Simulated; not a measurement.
# Calculated records

```cif
data_ir
_symmetry_space_group_name_H-M 'P 1'
_symmetry_Int_Tables_number 1
_cell_length_a 10.6700
_cell_length_b 9.5370
_cell_length_c 2.5812
_cell_angle_alpha 90.000
_cell_angle_beta 90.000
_cell_angle_gamma 90.000
_cell_volume 262.66
loop_
_atom_site_label
_atom_site_type_symbol
_atom_site_fract_x
_atom_site_fract_y
_atom_site_fract_z
_atom_site_occupancy
Ir1 Ir 0.32286 0.49997 0.00000 1
Ir2 Ir 0.67714 0.49997 0.00000 1
Ir3 Ir 0.50000 0.36948 0.50000 1
Ir4 Ir 0.50000 0.63047 0.50000 1
_calc_subject 'The perfect Ir wire along [110], 4 atoms a period'
_calc_method 'DFT PBE, plane waves, PAW; relaxation of a wire's period; PAW set soft_1 (and 1 further level or step)'
_calc_program 'unnamed code'
_calc_settings_of_one_run 'cutoff 420 eV, 1×1×30 k-mesh, Fermi-Dirac occupations, smearing width 0.05 eV, PAW set soft 1'
_calc_cost '2 runs, 27 s in all on 4 threads of Arm Neoverse V1, shared host (the runs of this entry)'
_calc_notes 'Values taken over the cell’s volume include its vacuum. Spin-orbit coupling is left out. Spin-orbit coupling is left out, which matters for the bands of heavy atoms.'
_calc_cell_length_pbe '2.581 Å'
_calc_ballistic_conductance_by_band_crossings_a_lower_bound_pbe '3 G₀'
```

[Logs are printed without paths, hosts, clocks, repeated set-up lines and the standing remarks that a program may print on its own settings, such as how far it seeks lower states.]

[Hosts, paths, dates, database ids (printed as entryN), source tags and the programs' standing remarks are cut or masked in the printed files.]
